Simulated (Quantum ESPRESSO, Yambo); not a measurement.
# GeH (chair-type functionalised monolayer): G0W0 with Yambo, start to end, part 3 of 3

How does a plane-wave GW calculation on GeH (chair-type functionalised monolayer) run from the first input to the gap?

Quantum ESPRESSO 7.5 and Yambo 5.3.0; PBE and many-body steps on it, plane waves. Known limits of the many-body steps: not at the basis limit; no spin-orbit coupling.

So far. Step 3 (Bands along the symmetry lines): The gap is 1.009 eV, as in the run before at this level. Step 4 (Empty states on the mesh, 6×6×1 mesh, 92 bands): On this mesh the gap is 1.009 eV.

### 6. Screening and self-energy, 6×6×1 mesh, 92 bands, screening to 88.4 eV

Now the one-shot GW correction: screening in the RPA, then the self-energy of the levels asked for.

This step: G0W0 on PBE, plane waves, norm-conserving pseudopotentials.

Input file gw1.in:

```
HF_and_locXC
gw0
dyson
ppa
em1d
rim_cut
rim_w
RandQpts= 3000000
RandGvec= 100 RL
CUTGeo= "slab z"
RandGvecW= 9 RL
EXXRLvcs= 116 Ry
VXCRLvcs= 464 Ry
Chimod= "HARTREE"
% BndsRnXp
 1 | 92 |
%
NGsBlkXp= 6.5 Ry
% LongDrXp
 1 | 1 | 0 |
%
% GbndRnge
 1 | 92 |
%
DysSolver= "n"
ExtendOut
PPAPntXp= 27.21138 eV
% QPkrange
 1 | 1 | 22 | 25 |
%
```

Launch:

```console
$ OMP_NUM_THREADS=2 mpirun -n 2 yambo -F gw1.in -J gw1 -C gw1 > gw1.log
```

The log of the run:

```text
 Yambo, version 5.3.0

 [02] CORE Variables Setup
 =========================

  [... cell, symmetries and grids as in the set-up ...]

  [02.05] Energies & Occupations
  ==============================

  [X] === General ===
  [X] Electronic Temperature                        :  0.000000  0.000000 [eV K]
  [X] Bosonic    Temperature                        :  0.000000  0.000000 [eV K]
  [X] Finite Temperature mode                       : no
  [X] El. density                                   :  0.18854E+24 [cm-3]
  [X] Fermi Level                                   : -2.091056 [eV]

  [X] === Gaps and Widths ===
  [X] Conduction Band Min                           :  1.009180 [eV]
  [X] Valence Band Max                              :  0.000000 [eV]
  [X] Filled Bands                                  :  23
  [X] Empty Bands                                   :   24   92
  [X] Direct Gap                                    :  1.009180 [eV]
  [X] Direct Gap localized at k                     :  1
  [X] Indirect Gap                                  :  1.009180 [eV]
  [X] Indirect Gap between kpts                     :  1  1
  [X] Last valence band width                       :  3.002854 [eV]
  [X] 1st conduction band width                     :  3.376297 [eV]

 [03] Transferred momenta grid and indexing
 ==========================================

 IBZ Q-points                                      :   7
 BZ  Q-points                                      :   36

 K/Q-points units:
 rlu = crystal or reduced units; cc = cartesian coordinates; iku = interal k-units

 Q [1]          [rlu]:  0.000000  0.000000  0.000000
 Q [2]          [rlu]:  0.20208E-16  0.16667       0.0000
 Q [3]          [rlu]:  0.40416E-16  0.33333       0.0000
 Q [4]          [rlu]: -0.60624E-16 -0.50000       0.0000
 Q [5]          [rlu]:  0.166667  0.166667  0.000000
 Q [6]          [rlu]:  0.166667  0.333333  0.000000
 Q [7]          [rlu]:  0.333333  0.333333  0.000000

 [04] Coloumb potential Random Integration (RIM)
 ===============================================

 Performing RIM of v_slab

  [04.01] RIM initialization
  ==========================

  * Diagonal components only detected *

  8 x (sBL volume)        :  0.033479 [a.u.]
  sBZ random points       :  3000000
  Points outside the sBZ  :  24000829
  RL volume               :  0.150656 [a.u.]
  Integrated volume       :  0.150651 [a.u.]

  [04.02] RIM integrals
  =====================

  Gamma point sphere radius             :  0.036908 [a.u.]
  Points outside the sphere             :  2398884
  [Int_sBZ(q=0) 1/q^2]*(Vol_sBZ)^(-1/3) =:  7.533555
                                 should be <:  7.795600

  Summary of Coulomb integrals for non-metallic bands |Q|[au] RIM/Bare

  Q [1] 0.100000E-4 0.966386 * Q [2] 0.157185 1.019361
  Q [5] 0.272252 1.030623 * Q [3] 0.314369 1.027123
  Q [6] 0.415872 1.018683 * Q [4] 0.471554 1.015043
  Q [7] 0.544504 1.011569
  Non-periodic chartesian directions : none
  Optical renormalization            :  32.12534 [au]
  Polarizability dimension           : length

 [05] Coloumb potential CutOffslab
 =================================

 Cut directionsZ
 Slab Cutoff:Z
 Symmetry test passed : yes

 [06] Dipoles
 ============

  [06.01] Setup: observables and procedures
  =========================================

 [07] Dynamic Dielectric Matrix (PPA)
 ====================================

 [WR./gw1//ndb.pp]---------------------------------------------------------------
  Brillouin Zone Q/K grids (IBZ/BZ)                :    7   36    7   36
  RL vectors                                       :   39853 [WF]
  Coulomb cutoff potential                         : slab z
  Electronic Temperature                           :  0.000000 [K]
  Bosonic    Temperature                           :  0.000000 [K]
  PPA    diel. fun.  energies                      : Perdew, Burke & Ernzerhof(X)+Perdew, Burke & Ernzerhof(C)
  wavefunctions                                    : Perdew, Burke & Ernzerhof(X)+Perdew, Burke & Ernzerhof(C)
  Global Gauge                                     : length
  X matrix size                                    :   379
  X band range                                     :    1   92
  X e/h energy range                               : -1.000000 -1.000000 [eV]
  X Time ordering                                  : R
  X Hxc Kernel                                     : HARTREE
  X Drude frequency                                :  0.000000  0.000000
  X poles                                          :  100.0000 [o/o]
  RL vectors in the sum                            :   39853
  [r,Vnl] included                                 : yes
  Field direction                                  :  0.707107E-5  0.707107E-5   0.00000
  BZ energy Double Grid                            : no
  BZ energy DbGd points                            : 0
  BZ Q point size factor                           : -1.000000
  X Optical Averaged directions                    : none

 [08] Local Exchange-Correlation + Non-Local Fock
 ================================================

 [VXC] Plane waves :  277967
 [EXS] Plane waves :   34749

 QP @ state[ 1 ] K range:  1  1
 QP @ state[ 1 ] b range:  22  25

 [xc] Functional : Perdew, Burke & Ernzerhof(X)+Perdew, Burke & Ernzerhof(C)
 [xc] LIBXC used to calculate xc functional
  PP Number of Atomic Species                      :  2
  NLCC RL compoments                               :  277967
  PP Number of Atomic Species                      :  2
  NLCC RL compoments                               :  277967

 [xc] E_xc :  -46.89983 [Ha]
      E_xc :  -93.79966 [Ry]

  Local XC kind (lXC) : Perdew, Burke & Ernzerhof(X)+Perdew, Burke & Ernzerhof(C)
  Non-Local XC kind (nlXC) : Hartree-Fock

  Corrections @ K [1] :  [eV]
 <22|nlXC|22> = -14.34815 -0.72093E-17 <22|lXC|22> = -13.05263 -0.72108E-37
 <23|nlXC|23> = -14.34817  0.13863E-17 <23|lXC|23> = -13.05262  0.37763E-15
 <24|nlXC|24> = -9.604045  0.60736E-17 <24|lXC|24> = -12.89363  0.37763E-15
 <25|nlXC|25> = -2.990909 -0.11825E-17 <25|lXC|25> = -5.998377 -0.47204E-16

 [09] Dyson equation: Newton solver
 ==================================

  [09.01] RIM-W interpolation
  ===========================

  [WARNING] RIM-W works only for 2D semiconductors with slab cutoff
  Found compatible q grid: 2D
  q_min[ 1 ]:  0.16667      0.21841E-11   0.0000     [rlu]
   0.166667  0.083333  0.000000 [iku]
  q_min[ 2 ]:  0.25334E-11  0.16667       0.0000     [rlu]
  -0.69216E-11  0.16667       0.0000     [iku]
  G-vectors :   9
  G-vectors loaded:   63
  Number of interpolated frequencies:  2

  Evaluating coefficients q = 0
  Evaluating coefficients q = 0

  [09.02] RIM-W integrals
  =======================

  8 x (sBL volume)        :  0.033479 [a.u.]
  sBZ random points       :  3000000
  Points outside the sBZ  :  24000829
  RL volume               :  0.150656 [a.u.]
  Integrated volume       :  0.150651 [a.u.]

  [09.03] RIM integrals
  =====================

  Comparison between head Wc = W - v averages: < Wc > [au] RIM-W/RIM

   < -Wc [Q = 1] > 0.347671E-1 0.767462E-4 * < -Wc [Q = 2] > 0.003592 0.003418
   < -Wc [Q = 3] > 0.598827E-3 0.582575E-3 * < -Wc [Q = 4] > 0.194884E-3 0.191954E-3
   < -Wc [Q = 5] > 0.897819E-3 0.870865E-3 * < -Wc [Q = 6] > 0.283222E-3 0.279288E-3
   < -Wc [Q = 7] > 0.133574E-3 0.132600E-3

  Comparison between head Wc = W - v averages: < Wc > [au] RIM-W/RIM

   < -Wc [G = 1,G`=0] > 0.347671E-1 0.767462E-4 * < -Wc [G = 2,G`=0] >-0.001725 0.000000
   < -Wc [G = 3,G`=0] >-0.001725 0.000000 * < -Wc [G = 4,G`=0] > 0.118051E-3  0.00000
   < -Wc [G = 5,G`=0] > 0.118065E-3  0.00000 * < -Wc [G = 6,G`=0] >-0.301745E-4  0.00000
   < -Wc [G = 7,G`=0] >-0.301880E-4  0.00000 * < -Wc [G = 8,G`=0] > 0.259828E-6  0.00000
   < -Wc [G = 9,G`=0] > 0.261037E-6  0.00000

 [10] G0W0 (W PPA)
 =================

 [  GW  ] Bands range     :    1   92
 [GW/PPA] G damping       :  0.100000 [eV]

 QP @ state[ 1 ] K range:  1  1
 QP @ state[ 1 ] b range:  22  25

  Sc/G bands                                       :    1   92
  Sc/G damping                                     :  0.100000 ev
  Sc bands terminator                              : no
  Sx RL components                                 :   34749

  QP @ state[ 1 ] K range                          :  1  1
  QP @ state[ 1 ] b range                          :  22  25
  GF energies kind                                 : Perdew, Burke & Ernzerhof(X)+Perdew, Burke & Ernzerhof(C)
  GF WF`s kind                                     : Perdew, Burke & Ernzerhof(X)+Perdew, Burke & Ernzerhof(C)
  Xs energies kind                                 : Perdew, Burke & Ernzerhof(X)+Perdew, Burke & Ernzerhof(C)
  Xs WF`s kind                                     : Perdew, Burke & Ernzerhof(X)+Perdew, Burke & Ernzerhof(C)

 [14] Game Over & Game summary
```

This step gave:

| Item | Value |
| --- | --- |
| G0W0 gap on the points computed | 2.126 eV |
| starting gap on the mesh | 1.009 eV |
| k of the valence top | 0, 0, 0 |
| k of the conduction bottom | 0, 0, 0 |
| least direct G0W0 gap on the computed points | 2.126 eV |
| Z at the valence top | 0.7168 |
| Z at the conduction bottom | 0.7167 |

The gap on the mesh goes from 1.01 eV to 2.13 eV, a correction of +1.12 eV.

Limits: finite bands, cutoff and mesh; no spin-orbit coupling. v1 is the top filled band, c1 the lowest empty one. The levels before and after the correction (eV, zero at the valence-band top of each column):

|  | conduction bottom | valence top |
| --- | --- | --- |
| Kohn-Sham | 1.01 | 0.00 |
| G0W0 | 2.13 | 0.00 |

|  | level | energy (eV) |
| --- | --- | --- |
| Kohn-Sham | Γ v2-v1 | 0.000 |
| Kohn-Sham | Γ c1 | 1.009 |
| Kohn-Sham | Γ c2 | 3.865 |
| G0W0 | Γ v2-v1 | 0.000 |
| G0W0 | Γ c1 | 2.126 |
| G0W0 | Γ c2 | 4.684 |

### 7. Where the time went

Times are wall times on the hardware named with each run, good to a factor of about two.

| step | time | memory (GiB) |
| --- | --- | --- |
| ground state | 45 s | 1.2 |
| bands along the symmetry lines | 23 s | 0.91 |
| empty states on the mesh | 44 s | 1.6 |

### 8. What came out

```json
{
 "PBE gap": "1.01 eV, direct",
 "G0W0 gap on the mesh": "2.13 eV",
 "GW settings": "6×6×1 mesh, 92 bands, screening to 88.4 eV, Godby-Needs plasmon pole",
 "known limits": "not at the basis limit; no spin-orbit coupling"
}
```

G0W0 moves the gap on the mesh from 1.01 eV to 2.13 eV (+1.12 eV), with Z of 0.72 and 0.72 at the edges. Only 1 of the mesh's irreducible points was corrected, so a valley elsewhere could overtake. The dearest step here is «screening and self-energy». Bands and cutoff are finite, so the gap is not at the basis limit. The miss can reach some tenths of an eV and take either sign; the mesh is an error of its own. In the G0W0 run levels were corrected at 1 k point alone, so a gap called «on the mesh» is the least over those, and an edge elsewhere would be missed. The many-body steps are scalar-relativistic: spin-orbit coupling is not in them.

[Paths, hosts, dates, memory and timing lines, banners, echoed tables and standing remarks are left out of the program output.]

[Logs are printed without paths, hosts, clocks, repeated set-up lines and the standing remarks that a program may print on its own settings, such as how far it seeks lower states.]

[Runs of the session that timed out or met a known fault of the program may be left out.]

[Hosts, paths, dates, database ids (printed as entryN), source tags and the programs' standing remarks are cut or masked in the printed files.]
